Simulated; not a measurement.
## Levels of theory for the phonons of BiN (built on the sites of a database entry of SbAs)

Wanted: the same phonon run on BiN (built on the sites of a database entry of SbAs) at several levels of theory.

Method: DFT PBEsol, scalar-relativistic, plane waves, PAW, in the first sound run; inputs show where later runs differ.

The structure was built from a prototype and need not be the compound's stable phase.

### Step 1. Set-up

Symmetry: R-3m, No. 166, trigonal system. The conventional cell has a = 3.822 Å, b = 3.822 Å, c = 10.290 Å, α = 90.00°, β = 90.00°, γ = 120.00°. Bi has 6 N at 2.79 Å nearest. Nearest to N lie 6 Bi at 2.79 Å. Farther neighbours and most contacts between anions are not listed.

As a file:

```
Bi N
1.0
     1.91123    1.10345    3.43012
    -1.91123    1.10345    3.43012
     0.00000   -2.20689    3.43012
Bi N
1 1
Direct
  0.50000 0.50000 0.50000
  0.00000 0.00000 0.00000
```

### Step 2. Coarse relaxation

A rough relaxation comes first, because large forces or stress need no tight tolerances yet.

Input file input.yaml:

```yaml
crystal:
  lattice:
    - [1.91123, 1.10345, 3.43012]
    - [-1.91123, 1.10345, 3.43012]
    - [0.0, -2.20689, 3.43012]
  atoms:
    - { symbol: Bi, position: [0.5, 0.5, 0.5] }
    - { symbol: "N", position: [0.0, 0.0, 0.0] }
kpoints:
  mp_grid: { grid: [6, 6, 6] }
hamiltonian:
  xc: pbesol
scf:
  occupations: { method: gaussian, width: 0.1 }
output:
  forces: true
  stress: true
  eigenvalues: true
relax:
  adjacent_minimum: "off"
  f_tol: 0.05
  max_steps: 80
  cell: { stress_tol: 0.5 }
```

Run with:

```console
$ dft run input.yaml --threads 8 --pin off --max-ram 14336MiB --backend cpu --events-out ev --progress --plain --runs-dir out
```

Numbers of over 12 decimals in the logs are rounded to 6 here.

Log:

```text
The last accepted step is kept in <dir> (removed where the run ends without a failure and the disk answers)
Engine: dft, aarch64-unknown-linux-gnu
Pseudopotentials: kind: paw
Pseudopotential: Bi, paw, valence charge 15, recommended cutoff 420 eV (normal), Bi.paw
Pseudopotential: N, paw, valence charge 5, recommended cutoff 420 eV (normal), N.paw
Functional definition: PBEsol
  exchange = pbesol_x
[...]
--- Relaxed structure (6 steps of the walk, 6 accepted, 2 SCFs on fresh bases) ---
  F+E_penalty+E_count = -12619.20226417 eV   max|allowed force component| = 5.009e-29 eV/Å   (the final SCF, on the basis selected at the relaxed cell)
  cell:  # Å, volume = 32.7675 Å³
    - [1.795892, 1.036860, 2.932869]
    - [-1.795892, 1.036860, 2.932869]
    - [0, -2.073716, 2.932871]
  atoms:
    - { symbol: Bi, position: [0.5, 0.5, 0.500000] }
    - { symbol: N, position: [0, 0, 0] }
[key lines of the parts left out:]
SCF converged after 7 iterations
Free energy (F): -12619.202264 eV
Fermi energy:    13.494421 eV
P = ⅓ Tr σ = -0.0132 GPa (-0.132 kbar)
```

It took 2 s on 8 threads of Arm Neoverse V2, shared host; peak memory 0.34 GiB.

The steps of the relaxation:

| step | energy less that of the first step (eV) | largest force component (eV/Å) | pressure (GPa) | volume (Å³) |
| --- | --- | --- | --- | --- |
| 1 | 0.0000 | 0.0000 | -20.26 | 43.40 |
| 2 | -0.5616 | 0.0000 | -15.83 | 38.86 |
| 3 | -0.8960 | 0.0000 | -7.61 | 34.99 |
| 4 | -0.9745 | 0.0000 | 1.21 | 32.56 |
| 5 | -0.9748 | 0.0000 | -0.30 | 32.91 |
| 6* | -0.9690 | 0.0000 | -0.61 | 32.91 |
| 7 | -0.9696 | 0.0000 | 0.00 | 32.77 |
| 8* | -0.9691 | 0.0000 | -0.01 | 32.77 |

Relaxation steps marked * repeat the geometry before them on a plane-wave basis chosen anew for their cell, so energy and pressure can jump there.

The run keeps the 12 symmetry operations that it works with, so distortions that break them were not tested.

| cell as run | before | after | change |
| --- | --- | --- | --- |
| a (Å) | 4.079 | 3.592 | -11.9 % |
| b (Å) | 4.079 | 3.592 | -11.9 % |
| c (Å) | 4.079 | 3.592 | -11.9 % |
| α (°) | 55.88 | 60.00 | +7.4 % |
| β (°) | 55.88 | 60.00 | +7.4 % |
| γ (°) | 55.88 | 60.00 | +7.4 % |
| volume (Å³/atom) | 21.70 | 16.38 | -24.5 % |

The relaxed structure:

```
Bi N
1.0
     1.79589    1.03686    2.93287
    -1.79589    1.03686    2.93287
     0.00000   -2.07372    2.93287
Bi N
1 1
Direct
  0.50000 0.50000 0.50000
  0.00000 0.00000 0.00000
```

This step gave:

```yaml
pressure: -0.01321 GPa
gap_on_the_k_mesh: 1.059 eV
volume_per_atom: 16.38 Å³
direct_gap_on_mesh: 1.059 eV
```

In this step the volume went from 21.70 to 16.38 Å³/atom.

### Step 3. Relaxation, k-mesh 8×8×8

Harmonic phonons are second derivatives at a point where the forces vanish, and they are wanted at zero stress, so atoms and cell are relaxed first.

Input file input.yaml:

```yaml
crystal:
  lattice:
    - [1.7958918652, 1.0368600769, 2.9328692326]
    - [-1.7958918652, 1.0368600769, 2.9328692326]
    - [0.0, -2.0737158786, 2.932870744]
  atoms:
    - { symbol: Bi, position: [0.5, 0.5, 0.5] }
    - { symbol: "N", position: [0.0, 0.0, 0.0] }
kpoints:
  mp_grid: { grid: [8, 8, 8] }
hamiltonian:
  xc: pbesol
scf:
  occupations: { method: gaussian, width: 0.02 }
output:
  forces: true
  stress: true
  eigenvalues: true
  write_density: true
  write_potential: true
  elf: true
  volumetric_format: npy
relax:
  adjacent_minimum: "off"
  f_tol: 0.005
  max_steps: 80
  cell: { stress_tol: 0.05 }
```

Log:

```text
[...]
Crystal: 2 atoms, lattice volume = 32.768 Å³
Basis set: ecut = 420 eV, 645 PW (Γ), exchange–correlation on 50×50×50 points (8 copies of the dense FFT grid, shifted against one another)
Bands: 14, of which v1, the nominal top of the filled ones, is band 10 counted from 1 (9 counted from 0)
Symmetry: 12 space group operations
[...]
k-points: 65 of 512
[...]
SCF iter   1: F=—  HF=-12619.196853 eV  |F-HF|=—  |Δ(HF+E_count)|=         —  Δρ=2.01e-2  dr2=1.67e-1  ethr=1.77e-3  ⟨swp⟩=5.9  Hψ=4669  notcnv=0
[...]
SCF iter   6: F=-12619.161890 eV  HF=-12619.161890 eV  |F-HF|=7.47e-9  |Δ(HF+E_count)|=   9.80e-8  Δρ=5.90e-6  dr2=7.53e-9  ethr=5.00e-10  ⟨swp⟩=10.3  Hψ=7111  notcnv=0
SCF 1 converged in 6 iterations: F = -12619.161890 eV  dr2 = 7.53e-9
[...]
relax step   1: F+E_penalty+E_count = -12619.16188996 eV  Δ(F+E_penalty+E_count) = +0.000e0 eV  max|allowed force component| = 1.683e-29 eV/Å  Δτ_max = 0.0000 Å  P = +0.335 GPa  Ω = 32.768 Å³  (6 SCF iters, dr2 threshold 1.00e-7 eV, accepted)
Crystal: 2 atoms, lattice volume = 32.973 Å³
[...]
SCF iter   6: F=-12619.161373 eV  HF=-12619.161373 eV  |F-HF|=8.00e-11  |Δ(HF+E_count)|=  9.64e-11  Δρ=6.36e-7  dr2=9.96e-11  ethr=3.34e-12  ⟨swp⟩=5.0  Hψ=4859  notcnv=0
SCF 2 converged in 6 iterations: F = -12619.161373 eV  dr2 = 9.96e-11
relax step   2: F+E_penalty+E_count = -12619.16137290 eV  Δ(F+E_penalty+E_count) = +5.171e-4 eV  max|allowed force component| = 1.683e-29 eV/Å  Δτ_max = 0.0000 Å  P = -0.538 GPa  Ω = 32.973 Å³  energy of the carried Pulay correction = -3.834e-4 eV  (6 SCF iters, dr2 threshold 2.00e-7 eV, rejected (line search))
Crystal: 2 atoms, lattice volume = 32.846 Å³
[...]
SCF iter   6: F=-12619.161825 eV  HF=-12619.161825 eV  |F-HF|=1.27e-11  |Δ(HF+E_count)|=  1.00e-10  Δρ=2.27e-7  dr2=1.18e-11  ethr=1.00e-12  ⟨swp⟩=6.7  Hψ=4223  notcnv=0
SCF 3 converged in 6 iterations: F = -12619.161825 eV  dr2 = 1.18e-11
relax step   3: F+E_penalty+E_count = -12619.16182462 eV  Δ(F+E_penalty+E_count) = +6.535e-5 eV  max|allowed force component| = 8.388e-29 eV/Å  Δτ_max = 0.0000 Å  P = -0.002 GPa  Ω = 32.846 Å³  energy of the carried Pulay correction = -1.467e-4 eV  (6 SCF iters, accepted)
[...]
SCF iter   1: F=—  HF=-12619.161998 eV  |F-HF|=—  |Δ(HF+E_count)|=         —  Δρ=1.08e-5  dr2=5.93e-9  ethr=1.18e-7  ⟨swp⟩=3.3  Hψ=7639  notcnv=0
eigensolver tolerance schedule: the retry pair's looser diagonalisation over-reported the residual by 3967.49 of it (diagonalisation noise at 0.18 of the residual, at the tolerance the schedule requests for it); recorded, not acted on — ethr = c·dr2/N_el stays at c = 1.0e-1
[...]
SCF iter   2: F=—  HF=-12619.161984 eV  |F-HF|=—  |Δ(HF+E_count)|=   1.39e-5  Δρ=5.73e-6  dr2=1.90e-9  ethr=2.96e-11  ⟨swp⟩=3.0  Hψ=1811  notcnv=0
[...]
SCF iter   6: F=-12619.161984 eV  HF=-12619.161984 eV  |F-HF|=7.28e-12  |Δ(HF+E_count)|=    0.00e0  Δρ=3.67e-8  dr2=2.48e-13  ethr=1.00e-12  ⟨swp⟩=4.3  Hψ=3708  notcnv=0
SCF 4 converged in 6 iterations: F = -12619.161984 eV  dr2 = 2.48e-13
relax step   4: F+E_penalty+E_count = -12619.16198359 eV  Δ(F+E_penalty+E_count) = -1.590e-4 eV  max|allowed force component| = 3.471e-29 eV/Å  Δτ_max = 0.0000 Å  P = +0.005 GPa  Ω = 32.846 Å³  stress off target by 5.86e-3 GPa  SCF on the basis re-selected at this cell (its energy is not comparable with the rows above)  (6 SCF iters)
basis re-selected at this cell: Δ(F+E_penalty+E_count) = -1.590e-4 eV, ΔP = +0.007 GPa vs the last step (what re-selecting the basis moved, of the pressure what is left beyond the Pulay correction that the steps carried, after the strain that the cell walked since its last selection, with what the two solves' SCF thresholds leave and, on support functions, any second-order correction that the steps lacked; it is no m [...]
SCF converged after 6 iterations
Free energy (F): -12619.161984 eV
[...]
Internal energy: -12619.161984 eV  (E = F + TS)
E sigma→0 (E₀):  -12619.161984 eV
Fermi energy:    13.399022 eV
[...]
--- Stress (GPa, compression-positive) ---
        0.004572       0.000000       0.000000
        0.000000       0.004572       0.000000
        0.000000       0.000000       0.005862
  P = ⅓ Tr σ = 0.0050 GPa (0.050 kbar)
--- Band table (eV; the first three rows and the last of 65) ---
  k-point 0: bands = [... 6 lower, 6.2484, 11.0629, 11.0629, 11.0630, 19.8151, 19.8151, 19.8151, 22.1813]
  k-point 1: bands = [... 6 lower, 5.6591, 11.1281, 11.1282, 11.4208, 18.0442, 19.0013, 19.0013, 21.3537]
  k-point 2: bands = [... 6 lower, 4.2895, 11.3131, 11.3131, 12.0435, 15.8081, 17.5549, 17.5549, 21.3014]
  k-point 64: bands = [... 6 lower, 1.7264, 11.6834, 11.6834, 12.4209, 14.1314, 15.9117, 15.9117, 22.4351]
--- Relaxed structure (3 steps of the walk, 2 accepted, 1 SCFs on fresh bases) ---
[...]
cell:  # Å, volume = 32.8460 Å³
    - [1.797369, 1.037713, 2.935060]
    - [-1.797369, 1.037713, 2.935060]
    - [0, -2.075421, 2.935062]
  atoms:
    - { symbol: Bi, position: [0.5, 0.5, 0.500000] }
    - { symbol: N, position: [0, 0, 0] }
```

The job ended after 1.4 s (8 threads; peak memory 0.35 GiB).

Little changed from the start: no atom moved by 0.005 Å and no cell edge by 0.1 %.

Numbers from this step:

| Property | Result |
| --- | --- |
| pressure | 0.005002 GPa |
| gap on the k-mesh | 0.4924 eV |
| volume per atom | 16.42 Å³ |
| direct gap on mesh | 0.4925 eV |

Electrostatic potential energy in the ac plane of the cell as run, not the conventional one, at fractional y = 0.000, with atoms of N within 0.2 Å of it. With pseudopotentials it is smooth inside the atoms' cores, unlike the true potential.

Ten even steps from '0' (-44 eV) to '9' (15 eV), each cell a mean:
```
00279999999961
22479999999996
76789999999999
99999999999999
99999999999999
99999999999999
99999999999999
99999999999999
99999999999999
99999999999999
99999999999877
47999999999742
03799999999620
00499999999720
```
Columns run along a (3.6 Å; values clipped at the 3rd and 97th percentile), rows up along c (3.6 Å). Atoms in or near the plane, at fractional coordinates: N at (0.00, 0.00).

ELF in the ac plane of the cell as run, not the conventional one, at fractional y = 0.000, with atoms of N within 0.2 Å of it. It is the smooth field of the valence electrons, not physical close to the nuclei.

Ten even steps from '0' (0.10) to '9' (0.81), each cell a mean:
```
34897300014897
88997410002589
99997410000258
78886310010024
24443200011001
01111000000000
00000000000000
00000000001110
10001100023443
52100100136777
96310000148999
99731000148998
58962000148984
05995100027983
```
Columns run along a (3.6 Å), rows up along c (3.6 Å). Atoms in or near the plane, at fractional coordinates: N at (0.00, 0.00).

Valence density in the ac plane of the cell as run, not the conventional one, at fractional y = 0.000, with atoms of N within 0.2 Å of it. It is the smooth field of the valence electrons, not physical close to the nuclei.

Ten even steps from '0' (0.1 e/Å³) to '9' (3.5 e/Å³), each cell a mean:
```
99620000000137
67521000000013
23320000000001
01110000000000
00000000000000
00000000000000
00000000000000
00000000000000
00000000000000
00000000000010
10000000001222
52100000001356
86200000001379
98510000000269
```
Columns run along a (3.6 Å), rows up along c (3.6 Å). Atoms in or near the plane, at fractional coordinates: N at (0.00, 0.00).

In this step the volume went from 16.38 to 16.42 Å³/atom.

### Step 4. Relaxation, k-mesh 10×10×10

The relaxation is repeated from its end, on the mesh and smearing that suit the cell and gap now reached.

input.yaml, the sections that differ from step 3:

```yaml
crystal:
  lattice:
    - [1.7973687696, 1.0377127691, 2.9350602915]
    - [-1.7973687696, 1.0377127691, 2.9350602915]
    - [0.0, -2.0754212598, 2.9350618041]
  atoms:
    - { symbol: Bi, position: [0.5, 0.5, 0.5] }
    - { symbol: "N", position: [0.0, 0.0, 0.0] }
kpoints:
  mp_grid: { grid: [10, 10, 10] }
output:
  forces: true
  stress: true
  eigenvalues: true
# hamiltonian, scf, relax: as in step 3
```

Log:

```text
[...]
k-point 115: bands = [... 6 lower, 1.7372, 11.7057, 11.7057, 12.4393, 14.1584, 15.9298, 15.9298, 22.4583]
--- Relaxed structure (3 steps of the walk, 2 accepted, 1 SCFs on fresh bases) ---
[...]
cell:  # Å, volume = 32.8125 Å³
    - [1.796750, 1.037356, 2.934085]
    - [-1.796750, 1.037356, 2.934085]
    - [0, -2.074707, 2.934087]
  atoms:
    - { symbol: Bi, position: [0.500000, 0.500000, 0.500000] }
    - { symbol: N, position: [0, 0, 0] }
[key lines of the parts left out:]
SCF converged after 8 iterations
Free energy (F): -12619.151085 eV
Fermi energy:    13.403298 eV
P = ⅓ Tr σ = -0.0034 GPa (-0.034 kbar)
```

Elapsed: 1.8 s, on 8 threads; peak memory 0.39 GiB; 11 s of CPU time.

Little changed from the start: no atom moved by 0.005 Å and no cell edge by 0.1 %.

This step gave:

```
pressure           : -0.003395 GPa
gap on the k-mesh  : 0.1870 eV
volume per atom    : 16.41 Å³
direct gap on mesh : 0.2134 eV
```

In this step the volume went from 16.42 to 16.41 Å³/atom.

### Step 5. Tight relaxation

Phonons need a cell at rest on their own settings, so the relaxation is repeated with tight tolerances on forces and stress on the k mesh and occupations of the first response run.

input.yaml, the sections that differ from step 4:

```yaml
crystal:
  lattice:
    - [1.7967504801, 1.037355799, 2.934085487]
    - [-1.7967504801, 1.037355799, 2.934085487]
    - [0.0, -2.0747073211, 2.9340869991]
  atoms:
    - { symbol: Bi, position: [0.5, 0.5, 0.5] }
    - { symbol: "N", position: [0.0, 0.0, 0.0] }
kpoints:
  mp_grid: { grid: [12, 12, 12] }
relax:
  adjacent_minimum: "off"
  f_tol: 0.001
  max_steps: 60
  cell: { stress_tol: 0.01 }
# hamiltonian, scf, output: as in step 4
```

Log:

```text
[...]
k-point 71: bands = [... 6 lower, 3.1802, 7.5840, 7.5840, 12.7465, 15.7190, 17.8689, 17.8689, 23.8208]
--- Relaxed structure (3 steps of the walk, 2 accepted, 1 SCFs on fresh bases) ---
[...]
cell:  # Å, volume = 32.8077 Å³
    - [1.796665, 1.037306, 2.933941]
    - [-1.796665, 1.037306, 2.933941]
    - [0, -2.074609, 2.933943]
  atoms:
    - { symbol: Bi, position: [0.500000, 0.500000, 0.500000] }
    - { symbol: N, position: [0, 0, 0] }
[key lines of the parts left out:]
SCF converged after 8 iterations
Free energy (F): -12619.152119 eV
Fermi energy:    13.481803 eV
P = ⅓ Tr σ = -0.0004 GPa (-0.004 kbar)
```

Elapsed: 1.4 s, on 8 threads; peak memory 0.35 GiB; 7.5 s of CPU time.

Little changed from the start: no atom moved by 0.005 Å and no cell edge by 0.1 %.

Numbers from this step:

```yaml
pressure: -4.44e-4 GPa
gap_on_the_k_mesh: 0.1946 eV
volume_per_atom: 16.40 Å³
direct_gap_on_mesh: 0.3899 eV
```

The forces vanish by symmetry and the pressure is 0.000 GPa, within the tolerances set. The cell now holds 16.40 Å³/atom. Within 0.01 Å the structure now has space group Fm-3m, not the R-3m of the start.

(Part 1 of 4 ends here.)

[Logs are printed without paths, hosts, clocks, repeated set-up lines and the standing remarks that a program may print on its own settings, such as how far it seeks lower states.]

[Hosts, paths, dates, database ids (printed as entryN), source tags and the programs' standing remarks are cut or masked in the printed files.]
